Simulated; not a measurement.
Records of electronic-structure calculations.

## Simulated STM of Pd(110) with every third atom of each close-packed row removed

The cell holds 14 atoms: 14 Pd. Its edges and angles: a = 3.890 Å, b = 8.252 Å, c = 22.501 Å, α = 90.0°, β = 90.0°, γ = 90.0°. Vacuum lies along c.

* method: plane-wave DFT, PBE, built-in PAW; Tersoff-Hamann images (and 1 further level or step)
* program: unnamed code
* settings of one run: cutoff 420 eV, 16×8×1 k-mesh, Fermi-Dirac occupations, smearing width 0.05 eV, surface Pd(110) with every third atom of each close-packed row removed, biases (-0.1, -0.5, -1, 0.1, 0.5, 1) V, heights (2.5, 4) Å, PAW set soft 2
* cost: 4 runs, 13 min in all on 4 threads of Arm Neoverse V1, shared host (the runs of this entry)
* notes: The program’s warnings: xc potential rough in thin density. Windows of 0.1 eV or less hold few states of the mesh, so their images are sensitive to sampling. The in-plane cell was held at the value typed in, not relaxed. Spin-orbit coupling is left out, which matters for the bands of elements this heavy.
* work function: 4.72 eV
* filled states, sample bias -0.1 V, setpoint the mean density at 4 Å: corrugation 1.2 Å, highest over Pd
* filled states, sample bias -0.5 V, setpoint the mean density at 2.5 Å: corrugation 1.3 Å, highest over Pd
* filled states, sample bias -0.5 V, setpoint the mean density at 4 Å: corrugation 0.79 Å, highest over Pd
* filled states, sample bias -1 V, setpoint the mean density at 2.5 Å: corrugation 1.1 Å, highest over Pd
* filled states, sample bias -1 V, setpoint the mean density at 4 Å: corrugation 0.70 Å, highest over Pd
* empty states, sample bias +0.1 V, setpoint the mean density at 4 Å: corrugation 0.79 Å, highest over Pd
* empty states, sample bias +0.5 V, setpoint the mean density at 4 Å: corrugation 0.95 Å, highest 1.4 Å off the nearest upper atom (Pd)
* empty states, sample bias +1 V, setpoint the mean density at 4 Å: corrugation 0.85 Å, highest 1.4 Å off the nearest upper atom (Pd)

The bright spots lie over Pd in the filled states and over Pd or, by bias and height, over a site between the upper atoms in the empty states, with corrugations from 0.70 to 1.3 Å. Between 3 and 5 Å the density falls as exp(−2κz) with κ from 1.04 to 1.28 Å⁻¹, so the current drops by a factor of 8.1 to 13 per ångström.

[Hosts, paths, dates, database ids (printed as entryN), source tags and the programs' standing remarks are cut or masked in the printed files.]
